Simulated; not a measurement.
# The stack of 1T-ZrS2 under 1T-PtSe2, shifted by a third of the diagonal under a gate, part 3 of 4

How does the stack of 1T-ZrS2 under 1T-PtSe2, shifted by a third of the diagonal take up charge from its gate?

Plane-wave DFT, PBE-D3(BJ), built-in PAW.

So far. Step 7 (Gated layer, added electrons 7×10¹³ per cm², start …): Against the uncharged case this takes +6.92 V.

## 8. Gated layer, added electrons 11×10¹³ per cm², start atoms

input.yaml

```yaml
crystal:
  lattice:
    - [3.677764667, 0.0, 0.0]
    - [-1.8388823335, 3.1850376308, 0.0]
    - [0.0, 0.0, 46.9869084498]
  atoms:
    - { symbol: S, position: [0.6666666667, 0.3333333333, 0.4096885842] }
    - { symbol: Zr, position: [0.0, 0.0, 0.4404202439] }
    - { symbol: S, position: [0.3333333333, 0.6666666667, 0.471109278] }
    - { symbol: Se, position: [0.0, 0.0, 0.5333503276] }
    - { symbol: Pt, position: [0.3333333333, 0.6666666667, 0.5617543288] }
    - { symbol: Se, position: [0.6666666667, 0.3333333333, 0.5903114158] }
  periodic: [true, true, false]
  symmetry: { detect: true }
total_charge: -0.128852
kpoints:
  mp_grid: { grid: [36, 36, 1] }
hamiltonian:
  xc: pbe
  dispersion: d3bj
scf:
  occupations: { method: fermi_dirac, width: 0.05 }
  convergence: { dr2_threshold: 1.0e-10 }
output:
  forces: true
  eigenvalues: true
  write_potential: true
  write_density: true
  volumetric_format: npy
external_charges:
  - { charge: 0, barrier: 10, axis: 3, height: 32.237, sigma: 0.25 }
  - { charge: 0.128852, axis: 3, height: 33.737, sigma: 0.5 }
```

Launch:

```
$ dft run input.yaml --threads 4 --pin off --max-ram 12288MiB --backend cpu --events-out ev --progress --plain --runs-dir out
```

Numbers of over 12 decimals in the logs are rounded to 6 here.

Output:

```text
[...]
Crystal: 6 atoms, lattice volume = 550.396 Å³
Basis set: ecut = 420 eV, 10741 PW (Γ), exchange–correlation on 50×50×640 points (8 copies of the dense FFT grid, shifted against one another)
Bands: 45, of which v1, the nominal top of the filled ones, is band 37 counted from 1 (36 counted from 0)
Symmetry: 6 space group operations
[...]
k-points: 127 of 1296 (time reversal used)
[...]
--- Band table (eV; the first three rows and the last of 127) ---
  k-point 0: bands = [... 33 lower, -1.5887, -1.5887, -1.4663, -1.4663, 0.2525, 0.2525, 0.7936, 1.2198, ... 4 higher]
  k-point 1: bands = [... 33 lower, -1.5962, -1.5480, -1.4841, -1.4822, 0.2664, 0.2828, 0.8073, 1.2216, ... 4 higher]
  k-point 2: bands = [... 33 lower, -1.6778, -1.6332, -1.5114, -1.4114, 0.2963, 0.3676, 0.8416, 1.1352, ... 4 higher]
  k-point 126: bands = [... 33 lower, -3.1945, -3.0892, -2.6013, -2.4179, 0.1264, 0.1512, 0.9737, 1.7106, ... 4 higher]
[key lines of the parts left out:]
SCF converged after 15 iterations
Free energy (F): -29456.924952 eV
Fermi energy:    -0.238166 eV
```

Elapsed: 2.8 min, on 4 threads of Arm Neoverse V1, shared host; peak memory 2.4 GiB.

Against the uncharged case this takes +10.10 V.

## 9. Gated layer, added electrons -2×10¹³ per cm²

input.yaml, the sections that differ from step 8:

```yaml
total_charge: 0.023428
kpoints:
  mp_grid: { grid: [36, 36, 1] }
  band_path:
    path: [[0, 0, 0], [0.5, 0, 0], [0.33333333, 0.33333333, 0], [0, 0, 0]]
    npoints: 16
output:
  forces: true
  eigenvalues: true
  dos: { projected: true, e_range: [-3, 3], de: 0.01 }
  write_potential: true
  write_density: true
  volumetric_format: npy
  elf: true
external_charges:
  - { charge: 0, barrier: 10, axis: 3, height: 32.237, sigma: 0.25 }
  - { charge: -0.023428, axis: 3, height: 33.737, sigma: 0.5 }
# crystal, hamiltonian, scf: as in step 8
```

Output:

```text
[...]
Crystal: 6 atoms, lattice volume = 550.396 Å³
Basis set: ecut = 420 eV, 10741 PW (Γ), exchange–correlation on 50×50×640 points (8 copies of the dense FFT grid, shifted against one another)
Bands: 45, of which v1, the nominal top of the filled ones, is band 37 counted from 1 (36 counted from 0)
Symmetry: 6 space group operations
[...]
k-points: 127 of 1296 (time reversal used)
[...]
--- Band table (eV; the first three rows and the last of 127) ---
  k-point 0: bands = [... 33 lower, -7.3229, -6.8802, -6.5557, -6.5557, -5.5971, -5.5971, -4.6134, -3.5972, ... 4 higher]
  k-point 1: bands = [... 33 lower, -7.3483, -6.8802, -6.5542, -6.5495, -5.5824, -5.5664, -4.6017, -3.6640, ... 4 higher]
  k-point 2: bands = [... 33 lower, -7.4188, -6.8793, -6.5512, -6.5347, -5.5502, -5.4805, -4.5677, -3.8421, ... 4 higher]
  k-point 126: bands = [... 33 lower, -8.8300, -8.6627, -7.5561, -7.5203, -4.9727, -4.8654, -4.7188, -4.1160, ... 4 higher]
[key lines of the parts left out:]
SCF converged after 16 iterations
Free energy (F): -29456.756480 eV
Fermi energy:    -6.398542 eV
```

The job ended after 3.2 min (4 threads; peak memory 2.4 GiB; 13 min of CPU time).

The density of states has structure finer than the step of the table below, so its rows give means over 0.1 eV, whole bins alone (the curve runs from -3 to 1.99 eV). Peaks (eV: height): -2.88: 10.9, -2.83: 8.31, -2.44: 15.2, -1.90: 8.10, -1.54: 10.1, -1.36: 9.86, -0.44: 10.7.

The density of states by energy, zero at the Fermi level; means over each step:

```
energy (eV)  density of states (states/eV a cell)
       -2.9                                  7.76
       -2.8                                  4.65
       -2.7                                  3.30
       -2.6                                  3.37
       -2.5                                  10.9
       -2.4                                  10.1
       -2.3                                  5.15
       -2.2                                  3.87
       -2.1                                  5.31
       -2.0                                  5.95
       -1.9                                  6.00
       -1.8                                  3.40
       -1.7                                  3.45
       -1.6                                  5.58
       -1.5                                  7.15
       -1.4                                  7.21
       -1.3                                  3.96
       -1.2                                  2.73
       -1.1                                  2.84
       -1.0                                  3.37
       -0.9                                  2.68
       -0.8                                  2.56
       -0.7                                  2.57
       -0.6                                  2.69
       -0.5                                  4.21
       -0.4                                  3.83
       -0.3                                  2.76
       -0.2                                  3.33
       -0.1                                  1.22
        0.0                                     0
        0.1                                     0
        0.2                                     0
        0.3                                 0.385
        0.4                                  1.25
        0.5                                  1.41
        0.6                                  1.56
        0.7                                  1.71
        0.8                                  2.16
        0.9                                  3.13
        1.0                                  2.42
        1.1                                  2.48
        1.2                                  2.85
        1.3                                  3.50
        1.4                                  6.21
        1.5                                  3.89
        1.6                                  3.60
        1.7                                  3.08
        1.8                                  3.63
        1.9                                  4.66
```

Against the uncharged case this takes -1.92 V.

## 10. Gated layer, added electrons -6×10¹³ per cm²

input.yaml, as its differences from that of step 9:

```diff
@@ -14,3 +14,3 @@
   symmetry: { detect: true }
-total_charge: 0.023428
+total_charge: 0.070283
 kpoints:
@@ -36,2 +36,2 @@
   - { charge: 0, barrier: 10, axis: 3, height: 32.237, sigma: 0.25 }
-  - { charge: -0.023428, axis: 3, height: 33.737, sigma: 0.5 }
+  - { charge: -0.070283, axis: 3, height: 33.737, sigma: 0.5 }
```

Output:

```text
[...]
Crystal: 6 atoms, lattice volume = 550.396 Å³
Basis set: ecut = 420 eV, 10741 PW (Γ), exchange–correlation on 50×50×640 points (8 copies of the dense FFT grid, shifted against one another)
Bands: 45, of which v1, the nominal top of the filled ones, is band 37 counted from 1 (36 counted from 0)
Symmetry: 6 space group operations
[...]
k-points: 127 of 1296 (time reversal used)
[...]
--- Band table (eV; the first three rows and the last of 127) ---
  k-point 0: bands = [... 33 lower, -9.1302, -8.6295, -8.3310, -8.3310, -7.4035, -7.4035, -6.4186, -5.3655, ... 4 higher]
  k-point 1: bands = [... 33 lower, -9.1556, -8.6260, -8.3295, -8.3255, -7.3888, -7.3728, -6.4070, -5.4319, ... 4 higher]
  k-point 2: bands = [... 33 lower, -9.2260, -8.6159, -8.3264, -8.3123, -7.3566, -7.2870, -6.3729, -5.6090, ... 4 higher]
  k-point 126: bands = [... 33 lower, -10.6349, -10.4439, -9.3073, -9.2992, -6.7625, -6.6269, -6.4811, -5.9222, ... 4 higher]
[key lines of the parts left out:]
SCF converged after 15 iterations
Free energy (F): -29456.342572 eV
Fermi energy:    -8.236249 eV
```

Elapsed: 3.1 min, on 4 threads; peak memory 2.4 GiB.

The density of states has structure finer than the step of the table below, so its rows give means over 0.1 eV, whole bins alone (the curve runs from -3 to 1.99 eV). Peaks (eV: height): -2.85: 10.3, -2.79: 9.54, -2.40: 15.8, -2.02: 8.42, -1.48: 10.7, -1.33: 9.91, -0.31: 9.36.

Density of states against energy, zero at the Fermi level; means over each step:

```
energy (eV)  density of states (states/eV a cell)
       -2.9                                  7.43
       -2.8                                  5.60
       -2.7                                  2.98
       -2.6                                  2.94
       -2.5                                  5.10
       -2.4                                  12.9
       -2.3                                  7.61
       -2.2                                  4.20
       -2.1                                  4.31
       -2.0                                  6.55
       -1.9                                  6.38
       -1.8                                  3.72
       -1.7                                  3.29
       -1.6                                  3.54
       -1.5                                  7.21
       -1.4                                  6.90
       -1.3                                  6.09
       -1.2                                  3.07
       -1.1                                  2.61
       -1.0                                  3.15
       -0.9                                  2.96
       -0.8                                  2.56
       -0.7                                  2.52
       -0.6                                  2.53
       -0.5                                  2.64
       -0.4                                  3.60
       -0.3                                  4.89
       -0.2                                  3.20
       -0.1                                  3.47
        0.0                                     0
        0.1                                     0
        0.2                                     0
        0.3                                0.0363
        0.4                                  1.18
        0.5                                  1.35
        0.6                                  1.50
        0.7                                  1.65
        0.8                                  1.88
        0.9                                  3.15
        1.0                                  2.53
        1.1                                  2.35
        1.2                                  2.58
        1.3                                  2.45
        1.4                                  4.70
        1.5                                  4.92
        1.6                                  3.91
        1.7                                  3.42
        1.8                                  3.31
        1.9                                  4.34
```

Against the uncharged case this takes -5.57 V.

## 11. The series together

This step: plane-wave DFT, PBE-D3(BJ), built-in PAW; charging by gates.

The potential behind each gate is read from every run and counted from the uncharged case.

Voltage on the gate against the layer's Fermi level, from the uncharged case. Gate voltage against added electrons:

```
added electrons (10¹³ per cm²)  gate voltage (V)
                         -6.00             -5.57
                         -2.00             -1.92
                          0.00                 0
                          1.00              1.10
                          2.00              2.13
                          4.00              4.16
                          7.00              6.92
                         11.00              10.1
```

Charge step over voltage step between neighbouring densities. The total capacitance by added electrons:

```
added electrons (10¹³ per cm²)  total capacitance (µF/cm²)
                         -4.00                        1.76
                         -1.00                        1.67
                          0.50                        1.46
                          1.50                        1.55
                          3.00                        1.58
                          5.50                        1.74
                          9.00                        2.02
```

Work function of the face away from the gate. The work function of the far face by added electrons:

```
added electrons (1e13 /cm²)  work function of the far face (eV)
                      -6.00                                5.61
                      -2.00                                5.58
                       0.00                                5.46
                       1.00                                5.36
                       2.00                                5.32
                       4.00                                5.29
                       7.00                                5.28
                      11.00                                5.28
```

By hand: 10¹³ electrons per cm² are 0.001 e/Å², which by Gauss's law end a field of 0.181 V/Å. At 11×10¹³ electrons per cm² the field towards a gate is 1.990 V/Å, which over the 6 Å from the outer atoms would drop 11.94 V; the run needs 10.10 V.

(Part 3 of 4 ends here.)

[Logs are printed without paths, hosts, clocks, repeated set-up lines and the standing remarks that a program may print on its own settings, such as how far it seeks lower states.]

[Hosts, paths, dates, database ids (printed as entryN), source tags and the programs' standing remarks are cut or masked in the printed files.]

[Maps of the electrostatic potential energy from the program leave out the sawtooth potential of an applied field or a dipole correction, so their vacuum need not be flat; planar profiles and work functions include it.]
